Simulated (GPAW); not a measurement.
Records of electronic-structure calculations.

### Work function of 2H-TiBr2 monolayer at several levels

The cell holds 3 atoms: 2 Br and 1 Ti. Cell: a = 3.466 Å, b = 3.466 Å, c = 21.391 Å, α = 90.0°, β = 90.0°, γ = 120.0°. Vacuum lies along c.

```xyz
3
Lattice="3.4665 0.0000 0.0000 -1.7332 3.0021 0.0000 0.0000 0.0000 21.3908" Properties=species:S:1:pos:R:3
Br    0.0000    2.0014    9.0000
Ti    0.0000    0.0000   10.6954
Br    0.0000    2.0014   12.3908
```

```
method                                                                              : GPAW, PAW setups; slab in vacuum (and 2 further levels or steps)
program                                                                             : GPAW 26.7.0
settings of one run                                                                 : mode pw, cutoff 400 eV, PBE, k mesh (9, 9), fermi-dirac smearing, smearing width 0.05 eV, nbands 160, dipole on, probe 6.8 Å, vac 9 Å
cost                                                                                : 10 runs, 7.4 min in all on 1 thread of Intel Xeon Platinum 8375C at 2.90GHz (Ice Lake), shared host (the runs of this entry)
notes                                                                               : This run has no spin polarisation, although Ti can carry a moment. Work functions of a gapped slab move with the place of the Fermi level in the gap; over the runs without a planted fault the highest filled level on the mesh lies 3.78 (lcao) to 4.37 eV (vdW-DF2) under the upper vacuum level. The layer’s cell and atoms come from the relaxation; spin-orbit coupling and temperature are left out.
work function, upper and lower face (Fermi level placed in the gap by the smearing) : 3.540 and 3.545 eV
ionisation energy from the upper face (highest filled level on the mesh)            : 3.89 eV
electron affinity from the upper face (lowest empty Kohn-Sham level on the mesh)    : 3.10 eV
dipole along the normal                                                             : 2.7e-4 e Å
```

With plane waves and PBE the ionisation energy from the upper face is 3.89 eV and the Kohn-Sham electron affinity 3.10 eV. The levels nearest the Fermi level on the mesh lie 0.792 eV apart, so the slab is gapped there: the smearing puts the Fermi level inside the gap, and from either face the ionisation energy is the work function plus 0.35 eV. Both are Kohn-Sham levels on the mesh, and semilocal gaps are too small, so the affinity tends to come out too large and the ionisation energy too small.

[Logs are printed without paths, hosts, clocks, repeated set-up lines and the standing remarks that a program may print on its own settings, such as how far it seeks lower states.]

[Hosts, paths, dates, database ids (printed as entryN), source tags and the programs' standing remarks are cut or masked in the printed files.]
